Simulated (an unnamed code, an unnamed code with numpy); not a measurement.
# Si3Ge5 (alloy, x = 0.625, one random ordering in a cell of 16 atoms, cell built by hand): Seebeck coefficient, 300 K against p-type doping, fitted and tested on a withheld row

The structure was built from a prototype and need not be the compound's stable phase.

System: Si3Ge5 (alloy, x = 0.625, one random ordering in a cell of 16 atoms, cell built by hand), 10 Ge and 6 Si in the cell. Cell as run: a = 7.888, b = 7.888, c = 7.888 Å, angles 60.0, 60.0, 60.0°, 16 atoms.

Method: DFT r2SCAN, scalar-relativistic, plane waves, PAW; PAW set soft_1 (unnamed code). Settings shared by all rows: cutoff 500 eV. At 300 K and 1e18 cm⁻³ the holes give a Lorenz number of 2.19e-8 V²/K², against 1.86e-8 for one parabolic band: non-parabolic or further bands raise it, and so does an edge that the interpolation resolves poorly, so the value is rough. At 300 K and 1e18 cm⁻³ the electrons give a Lorenz number of 2.26e-8 V²/K², against 1.86e-8 for one parabolic band: non-parabolic or further bands raise it, and so does an edge that the interpolation resolves poorly, so the value is rough. Semilocal functionals usually give gaps that are too small, and light masses that are too light along with them. Spin–orbit coupling is left out, which can shift and split bands of the heavier elements.

Boltzmann transport in rigid bands with a constant relaxation time, without phonon drag. Mean of the diagonal.

Results; the value marked ? is withheld:

```csv
p-type doping (cm⁻³),"Seebeck coefficient, 300 K (μV/K)"
1.000e17,653.9
1.000e18,456.1
3.000e18,?
1.000e19,263.5
1.000e21,34.7
```

**Question.** What Seebeck coefficient, 300 K should the row at p-type doping = 3.000e18 cm⁻³ hold? Fit a suitable law to the other rows.

**Law.** For a non-degenerate semiconductor the Seebeck coefficient moves by (k/e) ln 10 = 198 μV/K for each decade of carriers, a straight line in log10 n. Only rows with |S| over 200 μV/K (a picked bound, near the onset of degeneracy) and past any maximum of |S| are used. In symbols, S = c0 + c1 log10 n, with Seebeck coefficient, 300 K in μV/K.

**Fit.** Least squares on 3 rows: the means are 18 for log10 n and 457.833 for the value; the sums about the means are Sxx = 2 and Sxy = -390.4. So c1 = Sxy/Sxx = -195.2 and c0 = 457.833 − c1 × 18 = 3971.43.

```csv
p-type doping (cm⁻³),log10 n,computed,fit,computed − fit
1.000e17,17,653.9,653.03,0.87
1.000e18,18,456.1,457.83,-1.73
1.000e19,19,263.5,262.63,0.87
```

The slope is -195 μV/K a decade, 98 % of the non-degenerate 198.

**Prediction.** At p-type doping = 3.000e18 cm⁻³, log10 n = 18.477, so the law predicts 364.72 μV/K. The computed value is 362.8 μV/K, 1.92 below the prediction (0.5 % of it). The row lies between fitted rows, so this is an interpolation.

Measured cost of this study's runs, whether or not they are used above (unnamed code, r2SCAN, Si3Ge5, 16 atoms, cutoff 500 eV), all on 4 threads of Intel Xeon at 2.50GHz (Skylake/Cascade Lake), shared host:

| run | k-mesh | dense mesh | runs | wall time |
| --- | --- | --- | --- | --- |
| SCF | 4×4×4 | – | 1 | 1.8 min |
| cell relaxation | 4×4×4 | – | 1 | 10 min |
| cell relaxation | 6×6×6 | – | 2 | 14 to 18 min each |
| SCF, dense-mesh levels and bands, from a saved state | 6×6×6 | 6×6×6 | 1 | 10 min |
| SCF and states at listed k-points, from a saved state | 6×6×6 | – | 3 | 5.8 to 12 min each |

Each time is that of one step. Some steps read the files of earlier runs, which need not all be listed here.

[Launcher and loader lines and one remark on files are left out of these logs.]

[Logs are printed without paths, hosts, clocks, repeated set-up lines and the standing remarks that a program may print on its own settings, such as how far it seeks lower states.]

[Hosts, paths, dates, database ids (printed as entryN), source tags and the programs' standing remarks are cut or masked in the printed files.]
